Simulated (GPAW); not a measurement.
Records of electronic-structure calculations.

```
! title: 1T-VClI monolayer in an electric field
! method: GPAW, PAW setups; slab in vacuum (and 2 further levels or steps)
! program: GPAW 26.7.0
! settings of one run: mode pw, cutoff 400 eV, PBE, k mesh (9, 9), fermi-dirac smearing, smearing width 0.05 eV, nbands 160, dipole on, probe 6.8 Å, vac 9 Å, collinear spin, starting moments 0 1 0 μB
! cost: 10 runs, 31 min in all on 1 thread of AMD EPYC 7B13 (Zen 3), shared host (the runs of this entry)
! notes: The levels nearest the Fermi level on the mesh lie 1.16 eV apart, so the slab is gapped there: the smearing puts the Fermi level inside the gap, and from either face the ionisation energy is the work function plus 0.59 eV. Both are Kohn-Sham levels on the mesh, and semilocal gaps are too small, so the affinity tends to come out too large and the ionisation energy too small. The relaxation of atoms and cell ran in a fully periodic cell without the dipole layer, so the atoms of this polar layer felt a small spurious field. One magnetic start was tried; another order may lie lower. The layer’s cell and atoms come from the relaxation; spin-orbit coupling and temperature are left out.
! work function, upper and lower face (Fermi level placed in the gap by the smearing): 4.256 and 3.685 eV
! ionisation energy from the upper face (highest filled level on the mesh): 4.85 eV
! electron affinity from the upper face (lowest empty Kohn-Sham level on the mesh): 3.69 eV
! dipole along the normal: -0.0415 e Å
! induced dipole per field: 0.332 e Å per V/Å
! out-of-plane polarisability per area, α/(ε0 A): 4.57 Å
CELL_PARAMETERS angstrom
3.89984 0.00000 0.00000
-1.94992 3.37736 0.00000
0.00000 0.00000 20.90840
ATOMIC_POSITIONS crystal
I 0.66666 0.33333 0.43045
V 0.00000 0.00000 0.51089
Cl 0.33333 0.66667 0.56955
```

[Logs are printed without paths, hosts, clocks, repeated set-up lines and the standing remarks that a program may print on its own settings, such as how far it seeks lower states.]

[Hosts, paths, dates, database ids (printed as entryN), source tags and the programs' standing remarks are cut or masked in the printed files.]
